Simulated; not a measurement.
# Voltage and capacitance of a gated 2H-MoSSe bilayer from the polarisability of its free monolayers

A bilayer between two gates takes up part of the gate voltage, and a designer who sets the gate charge needs to know how much. Here the gates carry opposite charges and the bilayer is 2H-MoSSe in 2H (AA′) stacking. The aim is to find the voltage, the capacitance and the displacement field from the response of a free monolayer alone. The first attempt contains an error, which a check exposes and which is then corrected.

## Two dipole layers in a capacitor

By Gauss's law, a neutral sheet leaves the displacement D unchanged from one side to the other. The vacuum on either side of each sheet therefore has the same field F₀ = D/ε₀. Without the bilayer the voltage would be F₀d, where d is the distance between the gates' charge planes.

Three approximations now enter. The response is linear, the atoms stay in place, and the sheets do not overlap. A uniformly polarised sheet makes no field outside itself, so each sheet responds to F₀ as if it were alone, with an induced dipole αF₀ per cell of area A. This dipole layer lowers the voltage by F₀α/(ε₀A). Summed over the sheets,

V = F₀(d − ℓ), with ℓ = Σᵢ αᵢ/(ε₀Aᵢ).

A MoSSe sheet has sulphur on one face and selenium on the other, and so also has a permanent dipole. This can only add a constant to the voltage, so V is counted from its value at zero gate charge.

| quantity | symbol | value | unit | origin |
| --- | --- | --- | --- | --- |
| dipole of a cell per unit field along the normal, free 2H-MoSSe monolayer, atoms held, small fields | α_a | 0.2654 | e Å²/V | computed [1] |
| area of its cell | A_a | 8.963 | Å² | computed [1] |
| distance between the gates' charge planes | d | 19.46 | Å | computed [2] |
| distance from the outermost atoms to each gate | g | 5.000 | Å | computed [2] |
| charge density on each gate, in elementary charges | n | 1.50×10¹³ | cm⁻² | chosen condition |
| area of the stack's own cell | A_s | 8.947 | Å² | computed [2] |
| distance between the mid-planes of neighbouring sheets | d_12 | 6.215 | Å | computed [3] |

[1] Computed: unnamed code, plane-wave DFT, PBE-D3(BJ), built-in PAW; response to a field along the normal, atoms held.

[2] Computed: unnamed code, plane-wave DFT, PBE-D3(BJ), built-in PAW; response to a displacement field between two gates.

[3] Computed: unnamed code, plane-wave DFT, PBE-D3(BJ), built-in PAW.

Constants: e = 1.6022×10⁻¹⁹ C; ε_0 = 8.8542×10⁻¹² F/m.

## First attempt

The charge density on each gate is

σ = ne = (1.500×10¹³) × 10⁴ × (1.6022×10⁻¹⁹) = 0.02403 C/m²,

where 10⁴ converts cm⁻² to m⁻². Gauss's law gives the field of a charged plane as σ/2ε₀, so

F₀ = 0.02403 / (2 × 8.8542×10⁻¹²) × 10⁻⁹ = 1.357 V/nm.

For the screening length, the vacuum permittivity is needed in units that match the polarisability:

ε̃₀ = (8.8542×10⁻¹²)/(1.6022×10⁻¹⁹) × 10⁻¹⁰ = 0.005526 e/(V Å).

The two equal sheets then give

ℓ = 2αₐ/(ε̃₀Aₐ) = 2 × 0.2654/(0.005526 × 8.963) = 10.72 Å,

and the electrostatic distance is

dᵥ = d − ℓ = 19.46 − 10.72 = 8.740 Å.

With 10 Å to the nanometre, the voltage is

V = 1.357 × 8.740/10 = 1.186 V.

## The field outside

The gates carry equal and opposite charges, so a Gauss box around the whole capacitor encloses no net charge, and the field outside must vanish. The field used above fails this test: a single plane sends σ/2ε₀ to both sides, which leaves 1.357 V/nm beyond the gate.

The second gate was left out. Its field has the same size. Outside the capacitor it opposes that of the first gate and cancels it; between the gates the two point the same way and add. Hence D = σ and F₀ = σ/ε₀:

F₀ = 0.02403/(8.8542×10⁻¹²) × 10⁻⁹ = 2.714 V/nm.

The lengths ℓ and dᵥ do not depend on the field and stand. The voltage becomes

V = 2.714 × 8.740/10 = 2.372 V.

The capacitance per area is σ/V = ε₀/(d − ℓ):

C/A = (8.8542×10⁻¹²)/(8.740×10⁻¹⁰) × 100 = 1.013 µF/cm²,

where 100 converts F/m² to µF/cm². The empty capacitor would stand at

V₀ = 2.714 × 19.46/10 = 5.281 V,

so the bilayer removes more than half of the voltage.

The result can also be read as two vacuum gaps in series with the stack, but the edge of the stack must then be chosen with care. The gaps measured from the outermost atoms sum to 5.000 + 5.000 = 10.00 Å, already more than dᵥ, which would leave the stack a negative length. The polarisable electrons reach beyond the outermost nuclei, and the edge has to be drawn outside them. The sum d − ℓ does not depend on that choice.

One refinement is cheap. The cell of the stack is slightly smaller than that of the free sheet. If the dipole per cell is unchanged by this small compression,

dᵥ′ = 19.46 − 2 × 0.2654/(0.005526 × 8.947) = 8.724 Å.

## Against the full bilayer

The reference is a density-functional calculation (PBE-D3(BJ)) of the whole bilayer between explicit gate charges, with the atoms held.

Computed voltage against displacement field (computed: unnamed code, plane-wave DFT, PBE-D3(BJ), built-in PAW; response to a displacement field between two gates):

| D/ε₀ (V/nm) | voltage (V) |
| --- | --- |
| −1.810 | −1.577 |
| 0 | 0 |
| 0.9048 | 0.7875 |
| 1.810 | 1.574 |
| 2.714 | 2.360 |
| 3.619 | 3.144 |

The voltage is very nearly linear in the field. The ratio of the two is a length, about 8.7 Å throughout; it falls by only about 0.02 Å from the smallest positive field to the largest. The voltages at ±1.810 V/nm differ in size by 0.003 V. An inversion centre would forbid this. The symmetry of the full calculation confirms that there is none: both sheets face the same way.

| quantity | by hand | reference | unit | hand value less reference |
| --- | --- | --- | --- | --- |
| electrostatic distance; reference: straight line fitted to all tabulated points, explicit gate charges | 8.740 | 8.697 (a) | Å | +0.043 (+0.5 %) |
| electrostatic distance with the stack's cell area | 8.724 | 8.697 (a) | Å | +0.027 (+0.3 %) |
| voltage at the chosen charge; reference: potential behind one gate less behind the other, less its value without charge | 2.372 | 2.360 (a) | V | +0.012 (+0.5 %) |

(a) Full calculation, as in [2].

The estimate is 0.5 % too high; the distance and the voltage show the same miss. Since d is common to both calculations, the miss lies in ℓ: the bilayer screens slightly more than two free sheets.

If the dipole per cell is indeed unchanged, the smaller cell accounts for about 0.02 Å of the 0.043 Å. About 0.01 Å comes from the reference line: it is fitted over a range that reaches to large positive fields, where the ratio of voltage to field is slightly smaller, while the polarisability belongs to small fields. Between 0.01 and 0.02 Å remains, not far above the rounding of the lengths.

The barriers that keep electrons off the gates cannot explain this remainder. They trim the tails of the density and weaken the screening, which would make the reference distance longer. A likelier cause, though a conjecture, is the contact between the sheets. Each has a screening length of about 5.4 Å, most of the 6.215 Å between their mid-planes, so the tails of their responses overlap and charge can shift from one sheet to the other.

Both calculations share a functional, so their agreement supports the addition of the sheets, not the polarisability itself. An error of 2 % in ℓ, for example, would move the voltage by about 0.06 V, several times the miss found here.

## Where the formula holds

The formula needs gates much wider than their separation, equal and opposite gate charges, and a bilayer without free carriers. Room temperature does no harm, because the gap is far larger than the thermal energy. If the gate charges do not balance, or the sheets are doped, mobile charge collects in the bilayer and its filling of the bands must be included.

The field is limited by the gap. From one mid-plane to the next the applied potential changes by roughly F₀(d₁₂ − ℓ/2), about 0.2 V here. The permanent dipoles add to this shift or oppose it, according to the direction of the field. Once the total shift closes the gap between the bands of the two sheets, electrons pass from one to the other and the screening rises beyond the linear value.

For voltages that vary slowly compared with the lattice vibrations, the atoms also move and shorten the electrostatic distance. If the gates come close enough to touch the electron tails, or the field drives tunnelling or breakdown, the picture of isolated charge planes fails as well.

Wall times in the study that this comes from, which may hold more runs than are used here (PBE-D3(BJ), MoSeS, cutoff 420 eV), on shared hosts:

| run | atoms | k-mesh | hardware | runs | wall time |
| --- | --- | --- | --- | --- | --- |
| SCF, bands and DOS | 6 | 24×24×1 | 4 threads of Intel Xeon Platinum 8259CL at 2.50GHz (Skylake/Cascade Lake) | 3 | 86 to 95 s each |
| SCF and bands | 6 | 24×24×1 | 4 threads of Intel Xeon Platinum 8259CL at 2.50GHz (Skylake/Cascade Lake) | 3 | 76 to 83 s each |
| SCF, bands and DOS | 3 | 18×18×1 | 2 threads of Intel Xeon 6975P-C (Granite Rapids) | 2 | 17 s each |
| SCF and bands | 3 | 18×18×1 | 2 threads of Intel Xeon 6975P-C (Granite Rapids) | 3 | 8.1 to 8.8 s each |
